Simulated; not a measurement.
# SrEuAl4Si4 (Eu on 50 % of the Sr sites, one arrangement): unfolded bands

Wanted: the spectral function A(k,E) of SrEuAl4Si4 (Eu on 50 % of the Sr sites, one arrangement) along the parent's path. Spin–orbit coupling is left out of the bands unless a step names it.

Main program and level: unnamed code; DFT, PBE+U, plane-wave PAW, default files, scalar-relativistic.

The structure was built from a prototype and need not be the compound's stable phase.

**1. Starting point**

It takes space group C2/m (No. 12, monoclinic). Conventional cell: a = 16.348 Å, b = 4.185 Å, c = 7.248 Å, α = 90.00°, β = 116.32°, γ = 90.00°. Nearest to Sr lie 6 Si at 3.16 Å. Nearest to Eu lie 6 Si at 3.16 Å. Nearest to Si lie 4 Al at 2.52 to 2.54 Å and 1 Sr at 3.16 Å and 2 Eu at 3.16 Å. Si has 4 Al at 2.52 to 2.54 Å and 1 Eu at 3.16 Å and 2 Sr at 3.16 Å nearest. Al has 4 Si at 2.52 to 2.54 Å nearest. Al has 4 Si at 2.52 to 2.54 Å nearest. It derives from SrAl2Si2. How the cell was made: substitutional alloy; site: Sr; solute: Eu; fraction 0.5; sites picked by the rule 'random', which a small cell need not show; lattice typed at the start. Farther neighbours are not listed.

**2. Relaxing the atoms**

Atoms near a foreign or missing neighbour move off the ideal sites, so they are relaxed first.

input.yaml reads:

```yaml
crystal:
  lattice:
    - [4.1845194164, -7.2478002344, 0.0]
    - [-4.1845194164, -7.2478002344, 0.0]
    - [-2.0922597082, 3.6239001172, -7.3265808538]
  atoms:
    - { symbol: Sr, position: [0.5, 0.5, 0.0] }
    - { symbol: Eu, position: [0.0, 0.5, 0.0], spin: 7.0 }
    - { symbol: Eu, position: [0.5, 0.0, 0.0], spin: 7.0 }
    - { symbol: Sr, position: [0.0, 0.0, 0.0] }
    - { symbol: Si, position: [0.1943020083, 0.3333333334, 0.72193735] }
    - { symbol: Si, position: [0.6943020083, 0.3333333334, 0.72193735] }
    - { symbol: Si, position: [0.1943020083, 0.8333333334, 0.72193735] }
    - { symbol: Si, position: [0.6943020083, 0.8333333334, 0.72193735] }
    - { symbol: Si, position: [0.3056979917, 0.1666666667, 0.27806265] }
    - { symbol: Si, position: [0.8056979917, 0.1666666667, 0.27806265] }
    - { symbol: Si, position: [0.3056979917, 0.6666666666, 0.27806265] }
    - { symbol: Si, position: [0.8056979917, 0.6666666666, 0.27806265] }
    - { symbol: Al, position: [0.0212855483, 0.3333333334, 0.37590443] }
    - { symbol: Al, position: [0.5212855483, 0.3333333334, 0.37590443] }
    - { symbol: Al, position: [0.0212855483, 0.8333333334, 0.37590443] }
    - { symbol: Al, position: [0.5212855483, 0.8333333334, 0.37590443] }
    - { symbol: Al, position: [0.4787144517, 0.1666666667, 0.62409557] }
    - { symbol: Al, position: [0.9787144517, 0.1666666667, 0.62409557] }
    - { symbol: Al, position: [0.4787144517, 0.6666666666, 0.62409557] }
    - { symbol: Al, position: [0.9787144517, 0.6666666666, 0.62409557] }
magnetization:
  spin_polarized: true
kpoints:
  mp_grid: { grid: [6, 4, 4] }
scf:
  occupations: { method: fermi_dirac, width: 0.05 }
  n_extra_bands: 22
hamiltonian:
  xc: pbe
  pseudopotentials: { kind: paw }
  hubbard: [{ species: Eu, l: f, u_eff: 6 }]
output:
  forces: true
relax:
  f_tol: 0.04
  max_steps: 40
```

Run with:

```bash
> dft run input.yaml --threads 4 --pin off --max-ram 12288MiB --backend cpu --events-out ev --progress --plain --runs-dir out
```

Numbers of over 12 decimals in the logs are rounded to 6 here.

Output:

```text
Warning: the band count 77 (scf.n_extra_bands) hosts the net moment |M| = 14.0000 μB (N_el = 110) but caps the reachable moment at 2·n_bands − N_el = 44.0000 μB, below the 82 bands that the automatic rule leaves for it — a moment growing past the seed, or the majority channel's smearing tail, pins there with fewer empty majority states than that count leaves; raise or omit scf.n_extra_bands unless the cap is intended
Sr: projections on atomic orbitals take those of the free atom [Ar 3d10] 4s2 4p6 5s2, of charge +0.00 (hamiltonian.pseudopotentials.projection_atoms); the dataset's partial waves leave at most 2.8e-6 of an orbital's norm unspanned inside its sphere
Eu: projections on atomic orbitals take those of the free atom [Kr 4d10] 4f7 5s2 5p6 5d0 6s2, of charge +0.00 (hamiltonian.pseudopotentials.projection_atoms); the dataset's partial waves leave at most 1.0e-3 of an orbital's norm unspanned inside its sphere
Si: projections on atomic orbitals take those of the free atom [Ne] 3s2 3p2, of charge +0.00 (hamiltonian.pseudopotentials.projection_atoms); the dataset's partial waves leave at most 6.1e-8 of an orbital's norm unspanned inside its sphere
Al: projections on atomic orbitals take those of the free atom [Ne] 3s2 3p1, of charge +0.00 (hamiltonian.pseudopotentials.projection_atoms); the dataset's partial waves leave at most 3.3e-8 of an orbital's norm unspanned inside its sphere
scf.n_extra_bands = 22 over 55 filled bands (N_el = 110.0): the run solves 77 bands
Engine: dft, x86_64-unknown-linux-gnu
Pseudopotentials: kind: paw
Pseudopotential: Sr, paw, valence charge 10, recommended cutoff 420 eV (normal), Sr.paw
Pseudopotential: Eu, paw, valence charge 17, recommended cutoff 420 eV (normal), Eu.paw
Pseudopotential: Si, paw, valence charge 4, recommended cutoff 420 eV (normal), Si.paw
Pseudopotential: Al, paw, valence charge 3, recommended cutoff 420 eV (normal), Al.paw
Functional definition: PBE
  parameter kappa = 0.804
  parameter beta = 0.066725
  exchange = pbe_x(kappa = kappa, mu = beta*pi^2/3)
  correlation = pbe_c(beta = beta)
Crystal: 20 atoms, lattice volume = 444.409 Å³
Basis set: ecut = 420 eV, 8653 PW (Γ), exchange–correlation on 120×120×120 points (8 copies of the dense FFT grid, shifted against one another)
Bands: 77, of which v1, the nominal top of the filled ones, is band 55 counted from 1 (54 counted from 0)
Symmetry: 4 space group operations
Space group: C2/m (ITA 12), of the structure as read, at distance tolerance 7.6e-5 Å
Magnetic group: BNS 12.58 (UNI 65), of the structure as read, at distance tolerance 7.6e-5 Å
k-points: 52 of 96
Non-local potential: Sr, projectors of the file, l = 0: 3, l = 1: 2, l = 2: 2
Non-local potential: Eu, projectors of the file, l = 0: 3, l = 1: 2, l = 2: 2, l = 3: 3
Non-local potential: Si, projectors of the file, l = 0: 2, l = 1: 2, l = 2: 2
Non-local potential: Al, projectors of the file, l = 0: 2, l = 1: 2, l = 2: 1
PAW form: soft (Blöchl's): semilocal exchange-correlation on the pseudo side does not see the compensation charge
PAW one-centre angular grid: Sr, 110 points (default); XC on 64 Gauss nodes
PAW one-centre angular grid: Eu, 590 points (default); XC on 64 Gauss nodes
PAW one-centre angular grid: Si, 110 points (default); XC on 64 Gauss nodes
PAW one-centre angular grid: Al, 110 points (default); XC on 64 Gauss nodes
Initial density: superposition of atomic densities (chi_scale 0.1, normalization cell, long waves kept (reshape's long-wave potential 0.05 eV rms))
Starting moments: Σ|m| = 14 μB on 2 of 20 sites
Initial wavefunctions: pseudopotential atomic-orbital guess
Functional: x = pbe(κ = 0.804, μ = 0.219515), c = pbe(β = 0.066725)
SCF iter   1: F=—  HF=-34011.253211 eV  |F-HF|=—  |Δ(HF+E_count)|=         —  Δρ=1.31e-1 (↑1.31e-1 ↓1.07e-1)  dr2=1.13e1  dr2_m=5.66e1  M=14.121 μB ∫|m|=14.969 μB  β_m=1.00  ethr=3.10e-3  ⟨swp⟩=14.1  Hψ=52284  notcnv=0  defer=17
preconditioner: auto → Kerker (q_TF=auto, 2.162 Å⁻¹)  [metal: Δε(μ)=0.028 eV  Ē_g=6.564 eV  σ=0.050 eV  W_gap=0.14  n_scr=70 (ndim 8)  ℏωp=15.6 eV  f_vac=0.000  D(μ)=1.76/eV (n_scr^D=0)]
spin=Collinear: Kerker preconditioning applied to the charge; magnetization (m = ρ↑ − ρ↓) channel mixes plain (no charge-response kernel on spin).
SCF iter   2: F=—  HF=-33997.465396 eV  |F-HF|=—  |Δ(HF+E_count)|=    1.38e1  Δρ=2.21e-2 (↑2.21e-2 ↓1.59e-2)  dr2=6.16e0  dr2_m=7.47e-1  M=14.023 μB ∫|m|=14.647 μB  β_m=1.00  ethr=3.10e-3  ⟨swp⟩=4.0  Hψ=20728  notcnv=0  defer=953
SCF iter   3: F=—  HF=-34001.006980 eV  |F-HF|=—  |Δ(HF+E_count)|=    3.54e0  Δρ=5.67e-3 (↑5.67e-3 ↓5.07e-3)  dr2=1.07e0  dr2_m=9.75e-3  M=13.997 μB ∫|m|=14.554 μB  β_m=0.30  ethr=3.10e-3  ⟨swp⟩=3.6  Hψ=14046  notcnv=0  defer=953
SCF iter   4: F=—  HF=-34007.098216 eV  |F-HF|=—  |Δ(HF+E_count)|=    6.09e0  Δρ=3.55e-3 (↑2.20e-3 ↓3.55e-3)  dr2=1.69e-1  dr2_m=1.24e-2  M=14.013 μB ∫|m|=14.560 μB  β_m=1.00  ethr=9.77e-4  ⟨swp⟩=3.7  Hψ=17649  notcnv=0  defer=943
SCF iter   5: F=—  HF=-34010.811864 eV  |F-HF|=—  |Δ(HF+E_count)|=    3.71e0  Δρ=2.33e-3 (↑1.66e-3 ↓2.33e-3)  dr2=6.08e-2  dr2_m=8.45e-3  M=14.010 μB ∫|m|=14.534 μB  β_m=0.30  ethr=1.53e-4  ⟨swp⟩=2.8  Hψ=15146  notcnv=0  defer=950
SCF iter   6: F=—  HF=-34012.224219 eV  |F-HF|=—  |Δ(HF+E_count)|=    1.41e0  Δρ=2.70e-3 (↑2.70e-3 ↓1.62e-3)  dr2=1.29e-2  dr2_m=1.75e-2  M=14.003 μB ∫|m|=14.512 μB  β_m=0.30  ethr=5.53e-5  ⟨swp⟩=3.3  Hψ=14977  notcnv=0  defer=950
SCF iter   7: F=—  HF=-34012.996472 eV  |F-HF|=—  |Δ(HF+E_count)|=   7.72e-1  Δρ=1.83e-3 (↑9.76e-4 ↓1.83e-3)  dr2=1.22e-2  dr2_m=5.14e-3  M=14.015 μB ∫|m|=14.522 μB  β_m=1.00  ethr=1.17e-5  ⟨swp⟩=2.2  Hψ=15708  notcnv=0  defer=945
SCF iter   8: F=—  HF=-34013.358288 eV  |F-HF|=—  |Δ(HF+E_count)|=   3.62e-1  Δρ=5.15e-4 (↑3.64e-4 ↓5.15e-4)  dr2=5.99e-4  dr2_m=6.13e-4  M=14.013 μB ∫|m|=14.514 μB  β_m=1.00  ethr=1.11e-5  ⟨swp⟩=2.0  Hψ=14096  notcnv=0  defer=945
SCF iter   9: F=—  HF=-34013.502649 eV  |F-HF|=—  |Δ(HF+E_count)|=   1.44e-1  Δρ=2.54e-4 (↑2.07e-4 ↓2.54e-4)  dr2=1.53e-4  dr2_m=1.78e-4  M=14.014 μB ∫|m|=14.517 μB  β_m=0.30  ethr=5.45e-7  ⟨swp⟩=3.0  Hψ=13602  notcnv=0  defer=945
Mixer restart at iter 9: flushing history
spin-set hold released at iteration 9 (site moments contracting): the magnetisation degrees of freedom join the quasi-Newton model from the next iteration; the mixer history was flushed
SCF iter  10: F=—  HF=-34013.566637 eV  |F-HF|=—  |Δ(HF+E_count)|=   6.40e-2  Δρ=3.15e-4 (↑1.92e-4 ↓3.15e-4)  dr2=1.87e-4  dr2_m=2.26e-4  M=14.014 μB ∫|m|=14.516 μB  β_m=0.65  ethr=1.39e-7  ⟨swp⟩=3.0  Hψ=14627  notcnv=0  defer=945
[...]
SCF iter   6: F=—  HF=-34012.302029 eV  |F-HF|=—  |Δ(HF+E_count)|=    1.41e0  Δρ=2.76e-3 (↑2.76e-3 ↓1.60e-3)  dr2=1.39e-2  dr2_m=1.78e-2  M=14.003 μB ∫|m|=14.514 μB  β_m=0.30  ethr=5.54e-5  ⟨swp⟩=3.2  Hψ=14888  notcnv=0  defer=962
SCF iter   7: F=—  HF=-34013.074360 eV  |F-HF|=—  |Δ(HF+E_count)|=   7.72e-1  Δρ=1.83e-3 (↑1.00e-3 ↓1.83e-3)  dr2=1.35e-2  dr2_m=4.90e-3  M=14.015 μB ∫|m|=14.525 μB  β_m=1.00  ethr=1.26e-5  ⟨swp⟩=2.3  Hψ=15057  notcnv=0  defer=957
SCF iter   8: F=—  HF=-34013.434206 eV  |F-HF|=—  |Δ(HF+E_count)|=   3.60e-1  Δρ=5.20e-4 (↑3.61e-4 ↓5.20e-4)  dr2=6.81e-4  dr2_m=6.01e-4  M=14.012 μB ∫|m|=14.516 μB  β_m=1.00  ethr=1.23e-5  ⟨swp⟩=2.0  Hψ=14051  notcnv=0  defer=957
SCF iter   9: F=—  HF=-34013.577880 eV  |F-HF|=—  |Δ(HF+E_count)|=   1.44e-1  Δρ=2.53e-4 (↑2.18e-4 ↓2.53e-4)  dr2=1.56e-4  dr2_m=1.89e-4  M=14.013 μB ∫|m|=14.518 μB  β_m=0.30  ethr=6.19e-7  ⟨swp⟩=2.0  Hψ=12975  notcnv=0  defer=957
Mixer restart at iter 9: flushing history
spin-set hold released at iteration 9 (site moments contracting): the magnetisation degrees of freedom join the quasi-Newton model from the next iteration; the mixer history was flushed
SCF iter  10: F=—  HF=-34013.641604 eV  |F-HF|=—  |Δ(HF+E_count)|=   6.37e-2  Δρ=3.14e-4 (↑1.90e-4 ↓3.14e-4)  dr2=2.01e-4  dr2_m=2.22e-4  M=14.014 μB ∫|m|=14.518 μB  β_m=0.65  ethr=1.42e-7  ⟨swp⟩=3.0  Hψ=14536  notcnv=0  defer=957
SCF iter  11: F=—  HF=-34013.705990 eV  |F-HF|=—  |Δ(HF+E_count)|=   6.44e-2  Δρ=4.85e-4 (↑4.85e-4 ↓1.51e-4)  dr2=4.06e-4  dr2_m=4.09e-4  M=14.013 μB ∫|m|=14.513 μB  β_m=0.58  ethr=1.42e-7  ⟨swp⟩=3.1  Hψ=18933  notcnv=0  defer=957
SCF iter  12: F=—  HF=-34013.705766 eV  |F-HF|=—  |Δ(HF+E_count)|=   2.24e-4  Δρ=1.21e-4 (↑9.24e-5 ↓1.21e-4)  dr2=1.58e-5  dr2_m=4.55e-5  M=14.014 μB ∫|m|=14.515 μB  β_m=0.71  ethr=1.42e-7  ⟨swp⟩=2.0  Hψ=12313  notcnv=0  defer=957
SCF iter  13: F=—  HF=-34013.705584 eV  |F-HF|=—  |Δ(HF+E_count)|=   1.82e-4  Δρ=5.52e-5 (↑5.52e-5 ↓3.12e-5)  dr2=4.56e-6  dr2_m=7.40e-6  M=14.014 μB ∫|m|=14.515 μB  β_m=0.86  ethr=1.44e-8  ⟨swp⟩=2.0  Hψ=13731  notcnv=0  defer=957
SCF iter  14: F=—  HF=-34013.705587 eV  |F-HF|=—  |Δ(HF+E_count)|=   3.24e-6  Δρ=5.09e-6 (↑5.09e-6 ↓4.20e-6)  dr2=6.99e-7  dr2_m=5.10e-8  M=14.014 μB ∫|m|=14.515 μB  β_m=0.93  ethr=4.14e-9  ⟨swp⟩=2.0  Hψ=11461  notcnv=0  defer=957
SCF iter  15: F=-34013.705587 eV  HF=-34013.705587 eV  |F-HF|=9.90e-9  |Δ(HF+E_count)|=   1.68e-7  Δρ=8.05e-7 (↑7.74e-7 ↓8.05e-7)  dr2=3.74e-8  dr2_m=5.19e-10  M=14.014 μB ∫|m|=14.515 μB  ethr=9.09e-11  ⟨swp⟩=2.1  Hψ=22086  notcnv=0
SCF 1 converged in 15 iterations: F = -34013.705587 eV  dr2 = 3.74e-8
WARN: a single-point calculation of the run's input, under the relaxation's own `scf.mixing.negative_modes` where the relaxation goes by `scf.lower_state_search: light` itself or types `scf.max_iter`, was made at the relaxed geometry, from the atoms, in 15 SCF iterations in all. It converged -0.0 meV from the relaxation's final energy, with moments (0.00, 6.89, 6.89, 0.00, -0.02, -0.01, -0.01, -0.02, -0.02, -0.01, -0 [...]
SCF converged after 6 iterations
Magnetization: 14.0140 μB (62.0070 up, 47.9930 down)
Absolute magnetization: 14.5162 μB (∫|ρ↑−ρ↓|, with the PAW one-centre terms)
Spin contamination: 0.1162 ħ² per cell (⟨S²⟩ above its minimum at these occupations)
Per-site moments (μB) at R_I (Å): [(0.00130012, 1.295229), (6.887409, 1.290959), (6.887409, 1.290959), (0.00130012, 1.295229), (-0.019123, 1.038948), (-0.00884447, 1.039787), (-0.00884447, 1.039787), (-0.019123, 1.038948), (-0.019123, 1.038948), (-0.00884447, 1.039787), (-0.00884447, 1.039787), (-0.019123, 1.038948), (-0.00542197, 1.043715), (-0.00283387, 1.038948), (-0.00283387, 1.038948), (-0.00542197, 1.043715), (-0.00542197, 1.043715), (-0.00283387, 1.038948), (-0.00283387, 1.038948), (-0.00542197, 1.043715)]
Free energy (F): -34013.705587 eV
Harris-Foulkes:  -34013.705587 eV  (|F-HF|=2.44e-8)
Internal energy: -34013.678418 eV  (E = F + TS)
E sigma→0 (E₀):  -34013.692002 eV
Entropy (-TS):   -0.027169 eV (-1.358 meV/atom)
Fermi energy:    7.398166 eV
--- Per-component energies (eV) ---
  E_band       = -192.864223
  E_kinetic    = 1694.477773
  E_local      = -7044.541164  (includes V_loc(G=0)·N_el)
  E_nonlocal   = 1651.340623
  E_hartree    = 2731.020342
  E_xc         = -1458.678818
  E_vxc        = -1333.305688  (∫ρ·V_xc dr)
  E_hubbard    = 0.303155  (on-site DFT+U / exact-exchange correction)
  E_vhub       = -41.214947  (the Hubbard potential's part of the band-sum identity)
  E_paw        = -26011.388849  (= ΣΔE_a)
  E_vpaw       = -581.653417  (= ΣTr[D̂ρ^β])
  E_aug_tail   = 0.000036  (compensation charges beyond the density's cutoff)
  E_ewald      = -5576.211516
  E_smearing   = -0.027169  (= −TS)
  E_closure    = -0.000000  (closes the sum)
  Σ components = -34013.705587   (vs F -34013.705587, Δ=0.00e0)
--- Forces (eV/Å), atoms counted from 1 ---
  atom   1  Sr    -0.00000000     0.00000000     0.00000000
  atom   2  Eu     0.00000000    -0.00000000    -0.00000000
  atom   3  Eu     0.00000000    -0.00000000     0.00000000
  atom   4  Sr    -0.00000000     0.00000000     0.00000000
  atom   5  Si     0.00065268    -0.00069665     0.00583459
  atom   6  Si     0.00066314     0.00067589     0.00544749
  atom   7  Si     0.00066314     0.00067589     0.00544749
  atom   8  Si     0.00065268    -0.00069665     0.00583459
  atom   9  Si    -0.00065268     0.00069665    -0.00583459
  atom  10  Si    -0.00066314    -0.00067589    -0.00544749
  atom  11  Si    -0.00066314    -0.00067589    -0.00544749
  atom  12  Si    -0.00065268     0.00069665    -0.00583459
  atom  13  Al    -0.00038755    -0.00132127     0.01593044
  atom  14  Al    -0.00017294     0.00133442     0.01407336
  atom  15  Al    -0.00017294     0.00133442     0.01407336
  atom  16  Al    -0.00038755    -0.00132127     0.01593044
  atom  17  Al     0.00038755     0.00132127    -0.01593044
  atom  18  Al     0.00017294    -0.00133442    -0.01407336
  atom  19  Al     0.00017294    -0.00133442    -0.01407336
  atom  20  Al     0.00038755     0.00132127    -0.01593044
  max |Σ_I F_I| component: 7.59e-19 eV/Å
--- Band table (eV; the first three rows and the last of 104) ---
  k-point 0 ↑: bands = [... 51 lower, 5.6275, 6.0914, 6.0945, 6.1721, 6.6993, 6.7102, 6.7335, 6.7357, ... 18 higher]
  k-point 1 ↑: bands = [... 51 lower, 5.9706, 5.9809, 6.0429, 6.2326, 6.2587, 6.4419, 6.4510, 6.4792, ... 18 higher]
  k-point 2 ↑: bands = [... 51 lower, 5.5653, 5.6274, 5.6413, 6.1627, 6.1706, 6.4740, 6.4791, 6.7093, ... 18 higher]
  k-point 51 ↓: bands = [... 51 lower, 9.0390, 9.0985, 9.1811, 9.5819, 9.6031, 10.1418, 10.2091, 10.2973, ... 18 higher]
--- Relaxed structure (3 steps of the walk, 3 accepted, 0 SCFs on fresh bases) ---
  F+E_penalty+E_count = -34013.70558695 eV   max|allowed force component| = 1.593e-2 eV/Å
  atoms:
    - { symbol: Sr, position: [0.5, 0.5, 0] }
    - { symbol: Eu, position: [0.0, 0.5, 0.0] }
    - { symbol: Eu, position: [0.5, 0.0, 0.0] }
    - { symbol: Sr, position: [0, -1.0389642034975126e-18, 0] }
    - { symbol: Si, position: [0.196679, 0.332646, 0.727649] }
    - { symbol: Si, position: [0.697332, 0.333785, 0.726639] }
    - { symbol: Si, position: [0.197332, 0.833785, 0.726639] }
    - { symbol: Si, position: [0.696679, 0.832646, 0.727649] }
    - { symbol: Si, position: [0.303321, 0.167354, 0.272351] }
    - { symbol: Si, position: [0.802668, 0.166215, 0.273361] }
    - { symbol: Si, position: [0.302668, 0.666215, 0.273361] }
    - { symbol: Si, position: [0.803321, 0.667354, 0.272351] }
    - { symbol: Al, position: [0.019776, 0.333502, 0.373301] }
    - { symbol: Al, position: [0.519886, 0.333490, 0.373513] }
    - { symbol: Al, position: [0.019886, 0.833490, 0.373513] }
    - { symbol: Al, position: [0.519776, 0.833502, 0.373301] }
    - { symbol: Al, position: [0.480224, 0.166498, 0.626699] }
    - { symbol: Al, position: [0.980114, 0.166510, 0.626487] }
    - { symbol: Al, position: [0.480114, 0.666510, 0.626487] }
    - { symbol: Al, position: [0.980224, 0.666498, 0.626699] }
```

Elapsed: 7.7 min, on 4 threads of Intel Xeon Platinum 8375C at 2.90GHz (Ice Lake), shared host; peak memory 4 GiB.

The steps of the relaxation:

```
step  energy less that of the first step (eV)  largest force component (eV/Å)
   1                                   0.0000                          0.4149
   2                                  -0.0729                          0.0503
   3                                  -0.0745                          0.0159
   3                                  -0.0745                          0.0159
```

Forces are held to the 4 operations that the run works with; a distortion that breaks them can't arise in this run.

The atoms that moved most (Å):

```
atom      dx      dy      dz  length
Si12  -0.001  -0.008   0.042   0.043
 Si8   0.001   0.008  -0.042   0.043
 Si5   0.001   0.008  -0.042   0.043
 Si9  -0.001  -0.008   0.042   0.043
Si10  -0.001   0.008   0.034   0.035
Si11  -0.001   0.008   0.034   0.035
 Si6   0.001  -0.008  -0.034   0.035
 Si7   0.001  -0.008  -0.034   0.035
```

This step gave:

| Quantity | Value |
| --- | --- |
| free energy | -34013.7056 eV |
| energy at zero smearing | -34013.6920 eV |
| smearing term TS | 0.02717 eV |
| Fermi energy | 7.398 eV |
| magnetization | 14.01 μB |
| absolute magnetization | 14.52 μB |
| symmetry operations | 4 |

The relaxation ends 3.7 meV an atom lower, with a largest force component of 0.016 eV/Å.

(Part 1 of 3 ends here.)

[Logs are printed without paths, hosts, clocks, repeated set-up lines and the standing remarks that a program may print on its own settings, such as how far it seeks lower states.]

[Hosts, paths, dates, database ids (printed as entryN), source tags and the programs' standing remarks are cut or masked in the printed files.]

[Maps of the electrostatic potential energy from the program leave out the sawtooth potential of an applied field or a dipole correction, so their vacuum need not be flat; work functions include it.]
